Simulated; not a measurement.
# Simulated STM of Pd(100)-(3x1)-Ag surface alloy, part 2 of 2

Aim: Tersoff-Hamann images and vacuum spectra of Pd(100)-(3x1)-Ag surface alloy.

Plane-wave DFT, PBE, built-in PAW (the session's first sound run).

So far, work function, upper face (eV): step 2 (relaxation) 4.91.

### 3. Images and spectra (continued)

Band density in the ca plane at fractional y = 0.000, with atoms of Pd and Ag within 0.2 Å of it.

Ten steps, logarithmic in the rise over the least value, from '0' (0.0 Å⁻³) to '9' (1.2 Å⁻³), each cell a mean:
```
00001101368986300014799974210000000000000000
00011111247764200002467753100000000000000000
00111111123432001110234432100000000000000000
00112111011110011110112221000000000000000000
00111111124442101110012211000000000000000000
00011111257774200000124421100000000000000000
00001001368986300000135532100000000000000000
00001001368986300000145532100000000000000000
00011111257875200000135421100000000000000000
00111111124542101110012211000000000000000000
00112111011111011110011211000000000000000000
00111111013321001110134432100000000000000000
00111111246764100101467653100000000000000000
00011101368986300014789864210000000000000000
00000001479996310014899974210000000000000000
00011101368886200014799864210000000000000000
00111110135663101102466543100000000000000000
00112111012321011110123222100000000000000000
00112111012221011110122221100000000000000000
00111110135653101101466542100000000000000000
00011101367885200013798764210000000000000000
00001001479996310014899974210000000000000000
```
Columns run along c (16.0 Å, from fractional 0.28 to 0.97 of the cell), rows up along a (8.3 Å). Atoms in or near the plane, at fractional coordinates: Pd at (0.45, 0.00), Pd at (0.45, 0.33), Pd at (0.45, 0.67), Pd at (0.62, 0.00), Pd at (0.62, 0.33), Ag at (0.63, 0.67).

Band density in the ca plane at fractional y = 0.000, with atoms of Pd and Ag within 0.2 Å of it.

Ten steps, logarithmic in the rise over the least value, from '0' (0.0 Å⁻³) to '9' (2.4 Å⁻³), each cell a mean:
```
00011111368986310014799874210000000000000000
00111211246764211112567653100000000000000000
00112221123432111111234432100000000000000000
00122221012221111211112221100000000000000000
00112221124442111211012221100000000000000000
00111111257764211110134432100000000000000000
00011111478986310000246542100000000000000000
00011111479987410000256642100000000000000000
00111111257875211110135432100000000000000000
00112211124542111211012221100000000000000000
00122221012221111211111221100000000000000000
00122221113321111111233332100000000000000000
00112211246753211112467653100000000000000000
00011111368886310014789864210000000000000000
00011111479997410015899974210000000000000000
00011111367876310014799864200000000000000000
00112211135653111112466542100000000000000000
00122221112321111110123321100000000000000000
00122221012221111110122221100000000000000000
00112211135553111112466542100000000000000000
00111111357875310014788863200000000000000000
00011111479997410015899974210000000000000000
```
Columns run along c (16.0 Å, from fractional 0.28 to 0.97 of the cell), rows up along a (8.3 Å). Atoms in or near the plane, at fractional coordinates: Pd at (0.45, 0.00), Pd at (0.45, 0.33), Pd at (0.45, 0.67), Pd at (0.62, 0.00), Pd at (0.62, 0.33), Ag at (0.63, 0.67).

By hand: a state at energy E under a flat barrier decays with κ = 0.512 √(barrier in eV) Å⁻¹. For the window at +0.2 V the mean barrier is 4.92 − (+0.10) = 4.82 eV, so κ = 1.13 Å⁻¹ for states at the zone centre; the fit gives 1.17 Å⁻¹. It is larger, as for states with momentum along the surface, which decay faster.

Over the biases and setpoints the corrugation runs from 0.049 to 0.34 Å.

### 4. Another functional: hamiltonian.xc = "r2scan"

This step: plane-wave DFT, r2SCAN, built-in PAW; Tersoff-Hamann images, but for the change named below.

The geometry is kept and the functional is r2SCAN; other changes against the main runs: but for the change named below files and cutoff 420 → 500.

Contents of input.yaml:

```yaml
crystal:
  lattice:
    - [8.2519361364, 0.0, 0.0]
    - [0.0, 2.7506453788, 0.0]
    - [0.0, 0.0, 23.231]
  atoms:
    - { symbol: Pd, position: [0.1666666667, 0.5, 0.3658904051] }
    - { symbol: Pd, position: [0.5000000017, 0.5, 0.3658904051] }
    - { symbol: Pd, position: [0.8333333317, 0.5, 0.3658904051] }
    - { symbol: Pd, position: [1.7e-09, 0.0, 0.4496147389] }
    - { symbol: Pd, position: [0.3333333317, 0.0, 0.4496147389] }
    - { symbol: Pd, position: [0.6666666667, 0.0, 0.4496147389] }
    - { symbol: Pd, position: [0.1666666667, 0.5, 0.5349787876] }
    - { symbol: Pd, position: [0.501715367, 0.5, 0.5367769376] }
    - { symbol: Pd, position: [0.8316179663, 0.5, 0.5367769376] }
    - { symbol: Pd, position: [0.0036762715, 0.0, 0.6208226326] }
    - { symbol: Pd, position: [0.3296570619, 0.0, 0.6208226326] }
    - { symbol: Ag, position: [0.6666666667, 0.0, 0.628640411] }
kpoints:
  mp_grid: { grid: [8, 22, 1] }
hamiltonian:
  xc: r2scan
scf:
  occupations: { method: fermi_dirac, width: 0.05 }
  convergence: { dr2_threshold: 1.0e-09 }
  n_extra_bands: 25
efield:
  axis: 3
  dipole_correction: true
  ramp_position: 0.97
  ramp_width: 0.06
output:
  band_densities: [{ e_range: [-0.7, 0] }, { e_range: [0, 0.7] }]
  write_potential: true
  write_density: true
  volumetric_format: npy
```

Command:

```console
$ dft run input.yaml --threads 8 --pin off --max-ram 12288MiB --backend cpu --events-out ev --progress --plain --runs-dir out
```

Wall time 8.4 min (8 threads of Arm Neoverse N1, shared host); peak memory 8.1 GiB; 67 min of CPU time.

Numbers from this step:

```
energy at zero smearing        : -84442.5155 eV
work function, upper face      : 4.898 eV
work function, lower face      : 5.108 eV
dipole along the normal        : 0.02628 e·Å
decay constant at -0.7 V       : 1.256 Å⁻¹
decay constant at +0.7 V       : 1.160 Å⁻¹
step between the vacuum levels : -0.2095 eV
```

Tip height over the top atom over a1 and a2. Constant current at the density 5.117e-04 e/Å^3, sample bias -0.7 V.

Ten even steps from '_' (2.38 Å) to '@' (2.62 Å):
```
@@@@##++++**%%@@@@##++======++++====++##%%@@
@@%%**====**%%@@@@##++==--==++++==--==**%%@@
@@%%**====**%%@@@@##++----==++====--==**%%@@
@@%%**====++%%@@%%##==----======----==**%%@@
%%##++----++##%%%%**==::::--====--::--++##%%
%%##++--::==**%%##**--::::------::::--++##%%
##**==::::==**####++--....::----::..::==**##
****--....--++****==::....::::::....::==++**
**++--....--++****==::____..::::..__..--++**
**++::____::==++++==..____..::..____..--++**
++==::____::==++++--..____......______::==++
++==::____::==++++--..____......______::==++
++==::____::==++++--..____......______::==++
**++::____::==++++==..____..::..____..--++**
**++--....--++****==::____..::::..__..--++**
****--....--++****==::....::::::....::==++**
##**==::::==**####++--....::----::..::==**##
%%##++--::==**%%##**--::::------::::--++##%%
%%##++----++##%%%%**==::::--====--::--++##%%
@@%%**====++%%@@%%##==----======----==**%%@@
@@%%**====**%%@@@@##++----==++====--==**%%@@
@@%%**====**%%@@@@##++==--==++++==--==**%%@@
@@@@##++++**%%@@@@##++======++++====++##%%@@
@@@@##++++**%%@@@@%%++======++++====++##@@@@
```
Columns: a1 from 0 to 0.984; rows upwards: a2 from 0 to 0.958.

Tip height over the top atom over a1 and a2. Constant current at the density 5.350e-04 e/Å^3, sample bias +0.7 V.

Ten even steps from '_' (2.40 Å) to '@' (2.61 Å):
```
**++--::::--++****++++**##@@@@@@%%**++++****
**++--::::--++++**++++**##@@@@@@%%**++++++**
++==--::::--==++++++++++##%%@@@@%%**++++++++
++==--::::--==++++++==++**%%@@@@##**====++++
++==--....::==++++====++**%%@@%%##++======++
==--::....::--==========**##%%%%##++========
==--::....::--====----==++##%%%%**==----====
----..____..------------++######**==------==
--::..____..::------::--++**####**==--::----
--::..____..::----::::--==**####++==::::----
--::..____..::----::::--==**##**++--::::::--
--::..____..::----::::--==**##**++--::::::--
--::..____..::----::::--==**##**++--::::::--
--::..____..::----::::--==**####++==::::----
--::..____..::------::--++**####**==--::----
----..____..------------++######**==------==
==--::....::--====----==++##%%%%**==----====
==--::....::--==========**##%%%%##++========
++==--....::==++++====++**%%@@%%##++======++
++==--::::--==++++++==++**%%@@@@##**====++++
++==--::::--==++++++++++##%%@@@@%%**++++++++
**++--::::--++++**++++**##@@@@@@%%**++++++**
**++--::::--++****++++**##@@@@@@%%**++++****
**++--::::--++****++++**##@@@@@@%%**++++****
```
Columns: a1 from 0 to 0.984; rows upwards: a2 from 0 to 0.958.

The work function comes to 4.90 eV, -0.03 eV from the first level.

### 5. Another functional: hamiltonian.xc = "lda"

This step: plane-wave DFT, LDA, built-in PAW; Tersoff-Hamann images, but for the change named below.

The geometry is kept and the functional is LDA; other changes against the main runs: but for the change named below files.

input.yaml, as its differences from that of step 4:

```diff
@@ -21,3 +21,3 @@
 hamiltonian:
-  xc: r2scan
+  xc: lda
 scf:
```

Run time: 3 min. Hardware: 8 threads; peak memory 5.8 GiB.

Numbers from this step:

- energy at zero smearing: -82742.4586 eV
- work function, upper face: 5.349 eV
- work function, lower face: 5.534 eV
- dipole along the normal: 0.02325 e·Å
- decay constant at -0.7 V: 1.286 Å⁻¹
- decay constant at +0.7 V: 1.210 Å⁻¹
- step between the vacuum levels: -0.1853 eV

Tip height over the top atom over a1 and a2. Constant current at the density 5.800e-04 e/Å^3, sample bias -0.7 V.

Ten even steps from '_' (2.37 Å) to '@' (2.62 Å):
```
@@@@%%**++==++**%%@@@@@@%%##++======++++**++++======++##%%@@
@@@@%%**++==++**%%@@@@@@%%##++==--==++++++++++==--==++##%%@@
@@%%##**======**##%%@@@@%%**++------==++++++==------++**%%@@
%%%%##++==--==++##%%%%%%##**==--::--====++====--::--==**##%%
%%##**==--::--==**##%%##**++--::::::--======--::::::--++**##
##**++==::..::==++**####**==--::..::::------::::..::--==**##
****++--......--++******++==::......::------::......::==++**
**++==::..__..::==++**++++--::____....::::::....____::--++++
++++==::______::==++++++==--..______..::::::..______..--==++
++++--::______::--++++++==--..______..::::::..______..--==++
++++==::______::==++++++==--..______..::::::..______..--==++
**++==::..__..::==++**++++--::____....::::::....____::--++++
****++--......--++******++==::......::------::......::==++**
##**++==::..::==++**####**==--::..::::------::::..::--==**##
%%##**==--::--==**##%%##**++--::::::--======--::::::--++**##
%%%%##++==--==++##%%%%%%##**==--::--====++====--::--==**##%%
@@%%##**======**##%%@@@@%%**++------==++++++==------++**%%@@
@@@@%%**++==++**%%@@@@@@%%##++==--==++++++++++==--==++##%%@@
@@@@%%**++==++**%%@@@@@@%%##++======++++**++++======++##%%@@
@@@@%%**++==++**%%@@@@@@%%##++======++******++======++##%%@@
```
Columns: a1 from 0 to 0.967; rows upwards: a2 from 0 to 0.95.

Tip height over the top atom over a1 and a2. Constant current at the density 4.197e-04 e/Å^3, sample bias +0.7 V.

Values in Å, 12 rows by 16 columns, each cell a mean:
```
2.54 2.51 2.47 2.48 2.51 2.54 2.53 2.51 2.52 2.56 2.59 2.59 2.55 2.51 2.52 2.54
2.53 2.50 2.46 2.47 2.50 2.53 2.52 2.50 2.51 2.54 2.58 2.57 2.54 2.50 2.50 2.53
2.51 2.48 2.45 2.45 2.49 2.51 2.51 2.49 2.49 2.53 2.56 2.56 2.52 2.49 2.49 2.51
2.49 2.46 2.43 2.43 2.47 2.49 2.49 2.46 2.47 2.51 2.54 2.54 2.50 2.46 2.47 2.49
2.48 2.45 2.42 2.42 2.46 2.48 2.47 2.45 2.45 2.49 2.53 2.52 2.49 2.45 2.45 2.47
2.47 2.44 2.41 2.41 2.45 2.47 2.46 2.44 2.44 2.48 2.52 2.52 2.48 2.44 2.44 2.46
2.47 2.45 2.41 2.42 2.45 2.47 2.47 2.44 2.45 2.49 2.52 2.52 2.48 2.44 2.44 2.47
2.49 2.46 2.43 2.43 2.46 2.49 2.48 2.46 2.46 2.50 2.54 2.53 2.50 2.46 2.46 2.48
2.50 2.47 2.44 2.45 2.48 2.50 2.50 2.48 2.48 2.52 2.55 2.55 2.51 2.48 2.48 2.50
2.52 2.49 2.46 2.46 2.50 2.52 2.52 2.50 2.50 2.54 2.57 2.57 2.53 2.50 2.50 2.52
2.54 2.51 2.47 2.48 2.51 2.54 2.53 2.51 2.51 2.55 2.58 2.58 2.55 2.51 2.51 2.53
2.54 2.51 2.48 2.48 2.52 2.54 2.54 2.52 2.52 2.56 2.59 2.59 2.55 2.52 2.52 2.54
```
Columns: a1 from 0 to 0.967; rows upwards: a2 from 0 to 0.95.

The work function comes to 5.35 eV, +0.42 eV from the first level.

### 6. Varying the input

This step: plane-wave DFT, PBE, built-in PAW; Tersoff-Hamann images.

A run with a changed input: it repeats the earlier run that gave the images with kpoints.mp_grid.grid from [8, 22, 1] to [2, 6, 1]; its output block differs too.

input.yaml, as its differences from that of step 5:

```diff
@@ -19,5 +19,5 @@
 kpoints:
-  mp_grid: { grid: [8, 22, 1] }
+  mp_grid: { grid: [2, 6, 1] }
 hamiltonian:
-  xc: lda
+  xc: pbe
 scf:
```

Elapsed: 23 s, on 8 threads; peak memory 2.3 GiB.

```
                                      quantity  this run  earlier run  difference
                work function, upper face (eV)     4.891        4.925      -0.033
                work function, lower face (eV)     5.065        5.118      -0.053
                 dipole along the normal (e·Å)   0.02177      0.02422     -0.0025
                decay constant at -0.7 V (Å⁻¹)     1.304        1.227       0.078
corrugation at -0.7 V, setpoint from 2.5 Å (Å)    0.3639       0.2615        0.10
                decay constant at +0.7 V (Å⁻¹)     1.158        1.148       0.010
corrugation at +0.7 V, setpoint from 2.5 Å (Å)    0.3090       0.2225       0.087
```

What moves beyond 0.01 in its unit (for the dipole 0.5 % and 5e-5 e·Å, for corrugations under 0.1 Å a tenth of their size): dipole along the normal (-0.00245 e·Å), corrugation at -0.7 V, setpoint from 2.5 Å (+0.102 Å), corrugation at +0.7 V, setpoint from 2.5 Å (+0.0866 Å), decay constant at -0.7 V (+0.0777 Å⁻¹) and work function, lower face (-0.0526 eV), among others.

The change shows in the results, which are not taken further.

### 7. Results

* work function: 4.92 eV
* filled states, sample bias -0.2 V, setpoint the mean density at 2.5 Å: corrugation 0.31 Å, highest over Ag
* filled states, sample bias -0.2 V, setpoint the mean density at 4 Å: corrugation 0.18 Å, highest over Ag
* filled states, sample bias -0.7 V, setpoint the mean density at 2.5 Å: corrugation 0.26 Å, highest over Pd
* filled states, sample bias -0.7 V, setpoint the mean density at 4 Å: corrugation 0.076 Å, highest over Pd
* filled states, sample bias -1.5 V, setpoint the mean density at 2.5 Å: corrugation 0.21 Å, highest over Pd
* filled states, sample bias -1.5 V, setpoint the mean density at 4 Å: corrugation 0.094 Å, highest over Ag
* empty states, sample bias +0.2 V, setpoint the mean density at 2.5 Å: corrugation 0.19 Å, highest over Pd
* empty states, sample bias +0.2 V, setpoint the mean density at 4 Å: corrugation 0.049 Å, highest over Pd
* empty states, sample bias +0.7 V, setpoint the mean density at 2.5 Å: corrugation 0.22 Å, highest over Ag
* empty states, sample bias +0.7 V, setpoint the mean density at 4 Å: corrugation 0.077 Å, highest over Ag
* empty states, sample bias +1.5 V, setpoint the mean density at 2.5 Å: corrugation 0.34 Å, highest over Ag
* empty states, sample bias +1.5 V, setpoint the mean density at 4 Å: corrugation 0.20 Å, highest over Ag

**Reading.** The bright spots lie over Ag or, by bias and height, over Pd in the filled states and over Pd or, by bias and height, over Ag in the empty states, with corrugations from 0.049 to 0.34 Å. Between 3 and 5 Å the density falls as exp(−2κz) with κ from 1.05 to 1.25 Å⁻¹, so the current drops by a factor of 8.1 to 12 per ångström. The Tersoff-Hamann model takes an s-wave tip and leaves out forces between tip and sample. Images nearer than 3 Å are at the edge of what it can describe. The in-plane cell was held at the value typed in, not relaxed. Spin-orbit coupling is left out, which matters for the bands of elements this heavy.

[Logs are printed without paths, hosts, clocks, repeated set-up lines and the standing remarks that a program may print on its own settings, such as how far it seeks lower states.]

[Hosts, paths, dates, database ids (printed as entryN), source tags and the programs' standing remarks are cut or masked in the printed files.]
